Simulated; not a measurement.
Computed results, one entry a study.

### Simulated STM of W(110)-(rectangular two-atom cell)-Tl surface alloy

The cell holds 8 atoms: 7 W and 1 Tl. Its edges and angles: a = 4.469 Å, b = 3.160 Å, c = 24.003 Å, α = 90.0°, β = 90.0°, γ = 90.0°. Vacuum lies along c.

```xyz
8
Lattice="4.4689 0.0000 0.0000 0.0000 3.1600 0.0000 0.0000 0.0000 24.0034" Properties=species:S:1:pos:R:3
W     0.0000    0.0000    8.5000
W     2.2345    1.5800    8.5000
W     0.0000    1.5800   10.7345
W     2.2345    0.0000   10.7345
W     0.0000    0.0000   12.9900
W     2.2345    1.5800   12.9703
W     0.0000    1.5800   15.0367
Tl    2.2345    0.0000   15.8741
```

- method: plane-wave DFT, r2SCAN, built-in PAW; Tersoff-Hamann images (and 1 further level or step)
- program: unnamed code
- settings of one run: cutoff 500 eV, 14×20×1 k-mesh, Fermi-Dirac occupations, smearing width 0.05 eV, surface W(110)-(rectangular two-atom cell)-Tl surface alloy, biases (-0.05, -0.4, -1.2, 0.05, 0.4, 1.2) V, heights (2.5, 4) Å, PAW set soft 2
- cost: 4 runs, 7 min in all on 4 threads of Arm Neoverse V2, shared host (the runs of this entry)
- notes: The program’s warnings: xc potential rough in thin density. Windows of 0.1 eV or less hold few states of the mesh, so their images are sensitive to sampling. The in-plane cell was held at the value typed in, not relaxed. Spin-orbit coupling is left out, which matters for the bands of elements this heavy.
- work function: 4.27 eV
- filled states, sample bias -0.05 V, setpoint the mean density at 2.5 Å: corrugation 0.31 Å, highest over Tl
- filled states, sample bias -0.05 V, setpoint the mean density at 4 Å: corrugation 0.11 Å, highest over W
- filled states, sample bias -0.4 V, setpoint the mean density at 2.5 Å: corrugation 0.42 Å, highest over Tl
- filled states, sample bias -0.4 V, setpoint the mean density at 4 Å: corrugation 0.16 Å, highest over W
- filled states, sample bias -1.2 V, setpoint the mean density at 2.5 Å: corrugation 0.31 Å, highest over Tl
- filled states, sample bias -1.2 V, setpoint the mean density at 4 Å: corrugation 0.11 Å, highest 1.6 Å off the nearest upper atom (W)
- empty states, sample bias +0.05 V, setpoint the mean density at 2.5 Å: corrugation 0.25 Å, highest over W
- empty states, sample bias +0.05 V, setpoint the mean density at 4 Å: corrugation 0.055 Å, highest 1.6 Å off the nearest upper atom (Tl)
- empty states, sample bias +0.4 V, setpoint the mean density at 2.5 Å: corrugation 0.22 Å, highest over Tl
- empty states, sample bias +0.4 V, setpoint the mean density at 4 Å: corrugation 0.050 Å, highest 1.6 Å off the nearest upper atom (Tl)
- empty states, sample bias +1.2 V, setpoint the mean density at 2.5 Å: corrugation 0.21 Å, highest over W
- empty states, sample bias +1.2 V, setpoint the mean density at 4 Å: corrugation 0.081 Å, highest over W

The bright spots lie over Tl or, by bias and height, over W or, by bias and height, over a site between the upper atoms in the filled states and over W or, by bias and height, over a site between the upper atoms or, by bias and height, over Tl in the empty states, with corrugations from 0.050 to 0.42 Å. Between 3 and 5 Å the density falls as exp(−2κz) with κ from 1.09 to 1.19 Å⁻¹, so the current drops by a factor of 8.8 to 11 per ångström.

[Logs are printed without paths, hosts, clocks, repeated set-up lines and the standing remarks that a program may print on its own settings, such as how far it seeks lower states.]

[Hosts, paths, dates, database ids (printed as entryN), source tags and the programs' standing remarks are cut or masked in the printed files.]
